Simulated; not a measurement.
## Ca on Os(0001): change of the work function

Aim: the work function of Os(0001) at several coverages of Ca (fcc site), and the dipole that each adsorbate carries.

Method: plane-wave DFT, PBE, built-in PAW.

### 1. Set-up

The cell holds 4 atoms: 4 Os. Its edges and angles: a = 2.740 Å, b = 2.740 Å, c = 24.490 Å, α = 90.0°, β = 90.0°, γ = 60.0°. Vacuum lies along c.

### 2. The clean slab

The bare slab comes first, as the zero from which every change is counted. The two lowest layers are held at bulk places and the upper ones relax. The dipole correction removes the false field that a one-sided slab makes across the periodic vacuum, so each face gets a flat vacuum level of its own.

The input, input.yaml:

```yaml
crystal:
  lattice:
    - [2.74, 0.0, 0.0]
    - [1.37, 2.3729096064, 0.0]
    - [0.0, 0.0, 24.48969]
  atoms:
    - { symbol: Os, position: [0.6666666667, 0.6666666667, 0.3675015894] }
    - { symbol: Os, position: [0.0, 0.0, 0.4558338631] }
    - { symbol: Os, position: [0.6666666667, 0.6666666667, 0.5441661369] }
    - { symbol: Os, position: [0.0, 0.0, 0.6324984106] }
kpoints:
  mp_grid: { grid: [13, 13, 1] }
hamiltonian:
  xc: pbe
scf:
  occupations: { method: fermi_dirac, width: 0.1 }
  convergence: { dr2_threshold: 1.0e-08 }
efield:
  axis: 3
  dipole_correction: true
  ramp_position: 0.97
  ramp_width: 0.06
relax:
  f_tol: 0.02
  max_steps: 60
  constraints: [{ sites: [0, 1] }]
output:
  write_potential: true
  write_density: true
  volumetric_format: npy
```

Started as:

```console
dft run input.yaml --threads 4 --pin off --max-ram 12288MiB --backend cpu --events-out ev --progress --plain --runs-dir out
```

Numbers of over 12 decimals in the logs are rounded to 6 here.

The log of the run:

```text
Engine: dft, aarch64-unknown-linux-gnu
Pseudopotentials: kind: paw
Pseudopotential: Os, paw, valence charge 16, recommended cutoff 420 eV (normal), Os.paw
Functional definition: PBE
  parameter kappa = 0.804
  parameter beta = 0.066725
  exchange = pbe_x(kappa = kappa, mu = beta*pi^2/3)
  correlation = pbe_c(beta = beta)
Crystal: 4 atoms, lattice volume = 159.226 Å³
Basis set: ecut = 420 eV, 3123 PW (Γ), exchange–correlation on 40×40×360 points (8 copies of the dense FFT grid, shifted against one another)
Bands: 39, of which v1, the nominal top of the filled ones, is band 32 counted from 1 (31 counted from 0)
Symmetry: 6 space group operations
k-points: 21 of 169 (time reversal used)
Non-local potential: Os, projectors of the file, l = 0: 3, l = 1: 2, l = 2: 2, l = 3: 1
PAW form: soft (Blöchl's): semilocal exchange-correlation on the pseudo side does not see the compensation charge
PAW one-centre angular grid: Os, 590 points (default); XC on 64 Gauss nodes
Initial density: superposition of atomic densities (neutral atoms: chi_scale 0, normalization atom), corrected by the library's trained network
Initial wavefunctions: pseudopotential atomic-orbital guess
Functional: x = pbe(κ = 0.804, μ = 0.219515), c = pbe(β = 0.066725)
SCF iter   1: F=—  HF=-45535.769558 eV  |F-HF|=—  |Δ(HF+E_count)|=         —  Δρ=6.38e-3  dr2=1.84e-1  ethr=1.77e-3  p=0.000 e·Å  D=1.89e-14 V/Å  ΔV_dip=-0.00 eV  dr2_dipole=1.34e-7  V_vac-E_F(+/−)=5.35/5.35 eV  ⟨swp⟩=8.3  Hψ=3989  notcnv=0
efield: sawtooth ramp at fractional position 0.9700 (set: `efield.ramp_position`, or a place that a band, a saddle search or an elastic batch's reference lends), width 0.0600; the density the first Hamiltonian is built on has a dipole p = 0.000 e·Å; the dipole correction subtracts the counter field D = 1.89e-14 V/Å, which shifts the + side's vacuum level by -0.00 eV against the − side's; the planar-averaged density in the ramp window peaks in size at 4.3e-5 e/Å³
preconditioner: auto → LDOS  [metal: Δε(μ)=0.079 eV  Ē_g=5.632 eV  σ=0.100 eV  W_gap=0.19  n_scr=18 (ndim 8)  ℏωp=16.6 eV  f_vac=0.579  D(μ)=3.43/eV (n_scr^D=14)  β→1.0]
SCF iter   2: F=—  HF=-45535.779366 eV  |F-HF|=—  |Δ(HF+E_count)|=   9.81e-3  Δρ=2.53e-3  dr2=3.22e-2  ethr=2.88e-4  p=-0.000 e·Å  D=-3.40e-5 V/Å  ΔV_dip=0.00 eV  dr2_dipole=9.56e-7  V_vac-E_F(+/−)=5.37/5.37 eV  ⟨swp⟩=2.0  Hψ=1419  notcnv=0
SCF iter   3: F=—  HF=-45535.774996 eV  |F-HF|=—  |Δ(HF+E_count)|=   4.37e-3  Δρ=1.19e-3  dr2=8.32e-3  ethr=5.03e-5  p=0.000 e·Å  D=3.72e-5 V/Å  ΔV_dip=-0.00 eV  dr2_dipole=2.79e-7  V_vac-E_F(+/−)=5.42/5.42 eV  ⟨swp⟩=2.6  Hψ=1507  notcnv=0
SCF iter   4: F=—  HF=-45535.773298 eV  |F-HF|=—  |Δ(HF+E_count)|=   1.70e-3  Δρ=2.55e-4  dr2=2.03e-4  ethr=1.30e-5  p=-0.000 e·Å  D=-4.61e-6 V/Å  ΔV_dip=0.00 eV  dr2_dipole=2.58e-8  V_vac-E_F(+/−)=5.40/5.40 eV  ⟨swp⟩=2.2  Hψ=1208  notcnv=0
SCF iter   5: F=—  HF=-45535.773287 eV  |F-HF|=—  |Δ(HF+E_count)|=   1.11e-5  Δρ=7.06e-5  dr2=5.73e-6  ethr=3.18e-7  p=0.000 e·Å  D=1.64e-6 V/Å  ΔV_dip=-0.00 eV  dr2_dipole=1.85e-9  V_vac-E_F(+/−)=5.40/5.40 eV  ⟨swp⟩=3.4  Hψ=1700  notcnv=0
SCF iter   6: F=—  HF=-45535.773302 eV  |F-HF|=—  |Δ(HF+E_count)|=   1.57e-5  Δρ=1.84e-5  dr2=1.10e-6  ethr=8.95e-9  p=-0.000 e·Å  D=-2.50e-6 V/Å  ΔV_dip=0.00 eV  dr2_dipole=5.12e-10  V_vac-E_F(+/−)=5.40/5.40 eV  ⟨swp⟩=2.8  Hψ=1380  notcnv=0
SCF iter   7: F=—  HF=-45535.773303 eV  |F-HF|=—  |Δ(HF+E_count)|=   8.00e-7  Δρ=5.71e-6  dr2=5.32e-8  ethr=1.72e-9  p=0.000 e·Å  D=2.41e-7 V/Å  ΔV_dip=-0.00 eV  dr2_dipole=3.66e-11  V_vac-E_F(+/−)=5.40/5.40 eV  ⟨swp⟩=2.9  Hψ=1291  notcnv=0
SCF iter   8: F=-45535.773303 eV  HF=-45535.773303 eV  |F-HF|=4.18e-9  |Δ(HF+E_count)|=   1.07e-7  Δρ=1.63e-6  dr2=7.70e-9  ethr=1.56e-11  p=-0.000 e·Å  D=-1.43e-6 V/Å  ΔV_dip=0.00 eV  dr2_dipole=2.36e-11  V_vac-E_F(+/−)=5.40/5.40 eV  ⟨swp⟩=11.9  Hψ=6416  notcnv=0
SCF 1 converged in 8 iterations: F = -45535.773303 eV  dr2 = 7.70e-9
  greatest PAW one-centre occupation: 1.000 electrons in one spin orbital (limit 2), on the Os atom at site 2 (counted from 0), in its partial waves of l = 0
relax step   1: F+E_penalty+E_count = -45535.77330329 eV  Δ(F+E_penalty+E_count) = +0.000e0 eV  max|allowed force component| = 6.775e-1 eV/Å  Δτ_max = 0.0000 Å  (8 SCF iters, accepted)
Initial density: handed on by an earlier stage of this run
Initial wavefunctions: those handed on with the density
iter 1 solved again at ethr=3.99e-4 eV; its pass at ethr=3.10e-3 eV (dr2=2.55e-1 eV) is discarded
SCF iter   1: F=—  HF=-45535.775203 eV  |F-HF|=—  |Δ(HF+E_count)|=         —  Δρ=5.09e-3  dr2=2.28e-1  ethr=3.99e-4  p=-0.000 e·Å  D=-2.19e-6 V/Å  ΔV_dip=0.00 eV  dr2_dipole=6.96e-2  V_vac-E_F(+/−)=5.38/5.38 eV  ⟨swp⟩=2.0  Hψ=3141  notcnv=0
efield: sawtooth ramp at fractional position 0.9700 (set: `efield.ramp_position`, or a place that a band, a saddle search or an elastic batch's reference lends), width 0.0600; the density the first Hamiltonian is built on has a dipole p = -0.000 e·Å; the dipole correction subtracts the counter field D = -2.19e-6 V/Å, which shifts the + side's vacuum level by +0.00 eV against the − side's; the planar-averaged density in the ramp window peaks in size at 7.7e-6 e/Å³
preconditioner: auto → LDOS  [metal: Δε(μ)=0.054 eV  Ē_g=5.729 eV  σ=0.100 eV  W_gap=0.13  n_scr=18 (ndim 8)  ℏωp=16.6 eV  f_vac=0.581  D(μ)=3.49/eV (n_scr^D=14)  β→1.0]
SCF iter   2: F=—  HF=-45535.781631 eV  |F-HF|=—  |Δ(HF+E_count)|=   6.43e-3  Δρ=4.03e-3  dr2=9.71e-2  ethr=3.55e-4  p=0.005 e·Å  D=5.26e-3 V/Å  ΔV_dip=-0.13 eV  dr2_dipole=2.76e-4  V_vac-E_F(+/−)=5.24/5.36 eV  ⟨swp⟩=2.5  Hψ=1425  notcnv=0
SCF iter   3: F=—  HF=-45535.761476 eV  |F-HF|=—  |Δ(HF+E_count)|=   2.02e-2  Δρ=5.90e-4  dr2=2.26e-3  ethr=1.52e-4  p=0.003 e·Å  D=3.48e-3 V/Å  ΔV_dip=-0.09 eV  dr2_dipole=3.83e-4  V_vac-E_F(+/−)=5.29/5.38 eV  ⟨swp⟩=2.6  Hψ=1388  notcnv=0
SCF iter   4: F=—  HF=-45535.761129 eV  |F-HF|=—  |Δ(HF+E_count)|=   3.48e-4  Δρ=2.75e-4  dr2=3.57e-4  ethr=3.54e-6  p=0.003 e·Å  D=3.06e-3 V/Å  ΔV_dip=-0.07 eV  dr2_dipole=2.79e-5  V_vac-E_F(+/−)=5.30/5.37 eV  ⟨swp⟩=2.5  Hψ=1372  notcnv=0
SCF iter   5: F=—  HF=-45535.761088 eV  |F-HF|=—  |Δ(HF+E_count)|=   4.09e-5  Δρ=1.09e-4  dr2=2.15e-5  ethr=5.57e-7  p=0.003 e·Å  D=2.97e-3 V/Å  ΔV_dip=-0.07 eV  dr2_dipole=4.16e-6  V_vac-E_F(+/−)=5.30/5.37 eV  ⟨swp⟩=2.3  Hψ=1254  notcnv=0
[...]
SCF iter   2: F=—  HF=-45535.796122 eV  |F-HF|=—  |Δ(HF+E_count)|=   4.22e-4  Δρ=2.18e-3  dr2=3.20e-2  ethr=1.38e-4  p=-0.000 e·Å  D=-1.91e-5 V/Å  ΔV_dip=0.00 eV  dr2_dipole=4.92e-4  V_vac-E_F(+/−)=5.39/5.39 eV  ⟨swp⟩=2.0  Hψ=1373  notcnv=0
SCF iter   3: F=—  HF=-45535.790628 eV  |F-HF|=—  |Δ(HF+E_count)|=   5.49e-3  Δρ=3.56e-4  dr2=1.37e-3  ethr=5.00e-5  p=0.001 e·Å  D=1.06e-3 V/Å  ΔV_dip=-0.03 eV  dr2_dipole=4.67e-4  V_vac-E_F(+/−)=5.36/5.38 eV  ⟨swp⟩=2.7  Hψ=1342  notcnv=0
SCF iter   4: F=—  HF=-45535.790578 eV  |F-HF|=—  |Δ(HF+E_count)|=   5.02e-5  Δρ=1.67e-4  dr2=1.09e-4  ethr=2.14e-6  p=0.001 e·Å  D=9.99e-4 V/Å  ΔV_dip=-0.02 eV  dr2_dipole=3.22e-7  V_vac-E_F(+/−)=5.36/5.38 eV  ⟨swp⟩=2.8  Hψ=1433  notcnv=0
SCF iter   5: F=—  HF=-45535.790566 eV  |F-HF|=—  |Δ(HF+E_count)|=   1.20e-5  Δρ=6.38e-5  dr2=8.75e-6  ethr=1.70e-7  p=0.001 e·Å  D=1.06e-3 V/Å  ΔV_dip=-0.03 eV  dr2_dipole=1.45e-7  V_vac-E_F(+/−)=5.36/5.38 eV  ⟨swp⟩=2.5  Hψ=1300  notcnv=0
SCF iter   6: F=—  HF=-45535.790576 eV  |F-HF|=—  |Δ(HF+E_count)|=   1.03e-5  Δρ=2.68e-5  dr2=1.59e-6  ethr=1.37e-8  p=0.001 e·Å  D=1.16e-3 V/Å  ΔV_dip=-0.03 eV  dr2_dipole=2.17e-8  V_vac-E_F(+/−)=5.35/5.38 eV  ⟨swp⟩=2.9  Hψ=1462  notcnv=0
SCF iter   7: F=—  HF=-45535.790577 eV  |F-HF|=—  |Δ(HF+E_count)|=   1.14e-6  Δρ=8.01e-6  dr2=2.14e-7  ethr=2.49e-9  p=0.001 e·Å  D=1.19e-3 V/Å  ΔV_dip=-0.03 eV  dr2_dipole=3.89e-8  V_vac-E_F(+/−)=5.35/5.38 eV  ⟨swp⟩=2.1  Hψ=1202  notcnv=0
SCF iter   8: F=-45535.790578 eV  HF=-45535.790578 eV  |F-HF|=1.37e-8  |Δ(HF+E_count)|=   1.85e-7  Δρ=1.59e-6  dr2=7.39e-9  ethr=1.56e-11  p=0.001 e·Å  D=1.21e-3 V/Å  ΔV_dip=-0.03 eV  dr2_dipole=1.01e-9  V_vac-E_F(+/−)=5.35/5.38 eV  ⟨swp⟩=9.9  Hψ=6882  notcnv=0
SCF 3 converged in 8 iterations: F = -45535.790578 eV  dr2 = 7.39e-9
relax step   3: F+E_penalty+E_count = -45535.79057756 eV  Δ(F+E_penalty+E_count) = -1.727e-2 eV  max|allowed force component| = 7.973e-2 eV/Å  Δτ_max = 0.0418 Å  (8 SCF iters, accepted)
SCF iter   1: F=—  HF=-45535.790808 eV  |F-HF|=—  |Δ(HF+E_count)|=         —  Δρ=2.20e-4  dr2=3.65e-4  ethr=7.60e-6  p=0.001 e·Å  D=1.21e-3 V/Å  ΔV_dip=-0.03 eV  dr2_dipole=1.02e-4  V_vac-E_F(+/−)=5.35/5.38 eV  ⟨swp⟩=2.1  Hψ=1456  notcnv=0
efield: sawtooth ramp at fractional position 0.9700 (set: `efield.ramp_position`, or a place that a band, a saddle search or an elastic batch's reference lends), width 0.0600; the density the first Hamiltonian is built on has a dipole p = 0.001 e·Å; the dipole correction subtracts the counter field D = 1.21e-3 V/Å, which shifts the + side's vacuum level by -0.03 eV against the − side's; the planar-averaged density in the ramp window peaks in size at 5.1e-6 e/Å³
preconditioner: auto → LDOS  [metal: Δε(μ)=0.010 eV  Ē_g=5.651 eV  σ=0.100 eV  W_gap=0.02  n_scr=18 (ndim 8)  ℏωp=16.6 eV  f_vac=0.581  D(μ)=3.45/eV (n_scr^D=14)  β→1.0]
SCF iter   2: F=—  HF=-45535.790819 eV  |F-HF|=—  |Δ(HF+E_count)|=   1.09e-5  Δρ=2.06e-4  dr2=2.59e-4  ethr=5.71e-7  p=0.001 e·Å  D=9.23e-4 V/Å  ΔV_dip=-0.02 eV  dr2_dipole=7.05e-9  V_vac-E_F(+/−)=5.36/5.38 eV  ⟨swp⟩=3.2  Hψ=1637  notcnv=0
SCF iter   3: F=—  HF=-45535.790767 eV  |F-HF|=—  |Δ(HF+E_count)|=   5.17e-5  Δρ=3.72e-5  dr2=7.59e-6  ethr=4.05e-7  p=0.001 e·Å  D=1.06e-3 V/Å  ΔV_dip=-0.03 eV  dr2_dipole=1.25e-6  V_vac-E_F(+/−)=5.36/5.38 eV  ⟨swp⟩=2.5  Hψ=1348  notcnv=0
SCF iter   4: F=—  HF=-45535.790778 eV  |F-HF|=—  |Δ(HF+E_count)|=   1.09e-5  Δρ=1.03e-5  dr2=3.35e-7  ethr=1.19e-8  p=0.001 e·Å  D=1.07e-3 V/Å  ΔV_dip=-0.03 eV  dr2_dipole=3.78e-10  V_vac-E_F(+/−)=5.36/5.38 eV  ⟨swp⟩=2.9  Hψ=1531  notcnv=0
SCF iter   5: F=—  HF=-45535.790778 eV  |F-HF|=—  |Δ(HF+E_count)|=   3.46e-8  Δρ=4.62e-6  dr2=3.32e-8  ethr=5.23e-10  p=0.001 e·Å  D=1.07e-3 V/Å  ΔV_dip=-0.03 eV  dr2_dipole=2.10e-9  V_vac-E_F(+/−)=5.36/5.38 eV  ⟨swp⟩=3.2  Hψ=1515  notcnv=0
SCF iter   6: F=—  HF=-45535.790778 eV  |F-HF|=—  |Δ(HF+E_count)|=   6.90e-8  Δρ=1.87e-6  dr2=1.01e-8  ethr=1.56e-11  p=0.001 e·Å  D=1.08e-3 V/Å  ΔV_dip=-0.03 eV  dr2_dipole=4.20e-11  V_vac-E_F(+/−)=5.36/5.38 eV  ⟨swp⟩=11.0  Hψ=6159  notcnv=0
SCF iter   7: F=-45535.790778 eV  HF=-45535.790778 eV  |F-HF|=1.36e-9  |Δ(HF+E_count)|=   1.45e-8  Δρ=4.39e-7  dr2=7.22e-10  ethr=1.56e-11  p=0.001 e·Å  D=1.08e-3 V/Å  ΔV_dip=-0.03 eV  dr2_dipole=5.62e-11  V_vac-E_F(+/−)=5.36/5.38 eV  ⟨swp⟩=10.1  Hψ=5606  notcnv=0
SCF 4 converged in 7 iterations: F = -45535.790778 eV  dr2 = 7.22e-10
relax step   4: F+E_penalty+E_count = -45535.79077783 eV  Δ(F+E_penalty+E_count) = -2.003e-4 eV  max|allowed force component| = 5.468e-3 eV/Å  Δτ_max = 0.0041 Å  (7 SCF iters, accepted)
NSCF: frozen V_eff on 21 k-points
the band table was solved once a step of the walk had ended and its energy, with any forces and stress, was formed, with the checks that follow a solve (3640 applications of the Hamiltonian). They found nothing against the state; the energy, forces and stress were not computed again (output.eigenvalues in the input reference)
WARN: The output density's exchange-correlation potential varies sharply where the density is thin. Do not read a vacuum level from v_tot or v_xc, or from such a field of the output density. On a cell that repeats whose density bears no net charge and no dipole along the vacuum's axis use v_es (v_loc + v_h of the components); under efield.dipole_correction with no amplitude use v_es + v_field, which holds any externa [...]
SCF converged after 7 iterations
Free energy (F): -45535.790778 eV
Harris-Foulkes:  -45535.790778 eV  (|F-HF|=1.36e-9)
Internal energy: -45535.673153 eV  (E = F + TS)
E sigma→0 (E₀):  -45535.731965 eV
Entropy (-TS):   -0.117625 eV (-29.406 meV/atom)
Fermi energy:    5.697251 eV
Dipole field:    D = 0.001093 V/Å  (p = 0.000961 e·Å, saw-weighted, corrected)
Work function:   Φ+ = 5.3571 eV   Φ− = 5.3839 eV
Levels:          The Fermi level and band energies are counted from a zero that moves with the ramp; work functions are not
--- Per-component energies (eV) ---
  E_band       = -1543.138980
  E_kinetic    = 2241.701248
  E_local      = -102954.254868  (includes V_loc(G=0)·N_el)
  E_nonlocal   = -7.937636
  E_hartree    = 50572.751569
  E_xc         = -1063.110518
  E_vxc        = -1131.115062  (∫ρ·V_xc dr)
  E_paw        = -36046.500469  (= ΣΔE_a)
  E_vpaw       = -837.038490  (= ΣTr[D̂ρ^β])
  E_aug_tail   = -0.000336  (compensation charges beyond the density's cutoff)
  E_efield     = 0.000001  (sawtooth field / dipole correction)
  E_vefield    = 0.000383  (∫n·V_field dr)
  E_ewald      = 41721.677856
  E_smearing   = -0.117625  (= −TS)
  E_closure    = 0.000000  (closes the sum)
  Σ components = -45535.790778   (vs F -45535.790778, Δ=0.00e0)
--- Forces (eV/Å), atoms counted from 1 ---
  atom   1  Os     0.00000000    -0.00000000     0.61962230
  atom   2  Os    -0.00000000     0.00000000    -0.61784340
  atom   3  Os     0.00000000    -0.00000000     0.00368500
  atom   4  Os     0.00000000     0.00000000    -0.00546850
  max |Σ_I F_I| component: 4.60e-6 eV/Å
--- Band table (eV; the first three rows and the last of 21) ---
  k-point 0: bands = [... 28 lower, 3.3563, 3.5027, 3.5027, 4.9008, 4.9008, 5.1089, 6.0952, 6.1259, ... 3 higher]
  k-point 1: bands = [... 28 lower, 3.4913, 3.5082, 3.6707, 4.6228, 4.8371, 5.0112, 5.3871, 6.0596, ... 3 higher]
  k-point 2: bands = [... 28 lower, 3.4670, 3.8372, 4.0448, 4.1684, 4.5457, 4.9051, 5.3021, 5.9414, ... 3 higher]
  k-point 20: bands = [... 28 lower, 3.4480, 4.2252, 5.0837, 6.5466, 6.6016, 6.8681, 7.3253, 7.5985, ... 3 higher]
--- Relaxed structure (4 steps of the walk, 3 accepted, 0 SCFs on fresh bases) ---
  F+E_penalty+E_count = -45535.79077783 eV   max|allowed force component| = 5.468e-3 eV/Å
  atoms:
    - { symbol: Os, position: [0.666667, 0.666667, 0.3675015894] }
    - { symbol: Os, position: [0.0, 0.0, 0.4558338631] }
    - { symbol: Os, position: [0.666667, 0.666667, 0.544814] }
    - { symbol: Os, position: [-1.0192211192597899e-18, 0, 0.630958] }
```

Run time: 11 s. Hardware: 4 threads of Arm Neoverse V2, shared host; peak memory 0.47 GiB.

The steps of the relaxation:

| step | energy less that of the first step (eV) | largest force component (eV/Å) |
| --- | --- | --- |
| 1 | 0.0000 | 0.6775 |
| 2 | 0.0122 | 0.9605 |
| 3 | -0.0173 | 0.0797 |
| 4 | -0.0175 | 0.0055 |

Relaxation step 2 was tried and not accepted.

Forces are held to the 6 operations that the run works with; a distortion that breaks them can't arise in this run.

The atoms that moved most (Å):

| atom | dx | dy | dz | length |
| --- | --- | --- | --- | --- |
| Os4 | 0.000 | 0.000 | -0.038 | 0.038 |
| Os3 | 0.000 | 0.000 | 0.016 | 0.016 |

Final coordinates:

```xyz
4
Lattice="2.7400 0.0000 0.0000 1.3700 2.3729 0.0000 0.0000 0.0000 24.4897" Properties=species:S:1:pos:R:3
Os    2.7400    1.5819    9.0000
Os    0.0000    0.0000   11.1632
Os    2.7400    1.5819   13.3423
Os    0.0000    0.0000   15.4520
```

Numbers from this step:

```yaml
energy_at_zero_smearing: -45535.7320 eV
work_function_upper_face: 5.357 eV
work_function_lower_face: 5.384 eV
dipole_along_the_normal: 9.61e-4 e·Å
step_between_the_vacuum_levels: -0.02676 eV
```

Running mean over 2.16323 Å of the planar mean; the ramp of the sawtooth is left out. The electron's electrostatic potential energy less the Fermi level by z:

| z (Å) | electron's electrostatic potential energy less the Fermi level (eV) |
| --- | --- |
| 3.0 | 5.38 |
| 3.5 | 5.38 |
| 4.0 | 5.38 |
| 4.5 | 5.38 |
| 5.0 | 5.38 |
| 5.5 | 5.36 |
| 6.0 | 5.29 |
| 6.5 | 5.03 |
| 7.0 | 4.05 |
| 7.5 | 0.744 |
| 8.0 | -5.05 |
| 8.5 | -10.2 |
| 9.0 | -12.2 |
| 9.5 | -12.6 |
| 10.0 | -12.8 |
| 10.5 | -12.9 |
| 11.0 | -13.0 |
| 11.5 | -13.0 |
| 12.0 | -12.9 |
| 12.5 | -12.9 |
| 13.0 | -13.0 |
| 13.5 | -13.2 |
| 14.0 | -13.4 |
| 14.5 | -13.4 |
| 15.0 | -13.0 |
| 15.5 | -12.3 |
| 16.0 | -9.85 |
| 16.5 | -4.51 |
| 17.0 | 1.17 |
| 17.5 | 4.17 |
| 18.0 | 5.03 |
| 18.5 | 5.27 |
| 19.0 | 5.33 |
| 19.5 | 5.35 |
| 20.0 | 5.36 |
| 20.5 | 5.36 |
| 21.0 | 5.36 |

The relaxation took 4 steps and lowered the energy by 0.017 eV; the largest force on the free atoms ends at 0.0055 eV/Å.

The work function of the upper face is 5.36 eV.

[end of part 1 of 6]

[Logs are printed without paths, hosts, clocks, repeated set-up lines and the standing remarks that a program may print on its own settings, such as how far it seeks lower states.]

[Hosts, paths, dates, database ids (printed as entryN), source tags and the programs' standing remarks are cut or masked in the printed files.]

[Maps of the electrostatic potential energy from the program leave out the sawtooth potential of an applied field or a dipole correction, so their vacuum need not be flat; planar profiles and work functions include it.]
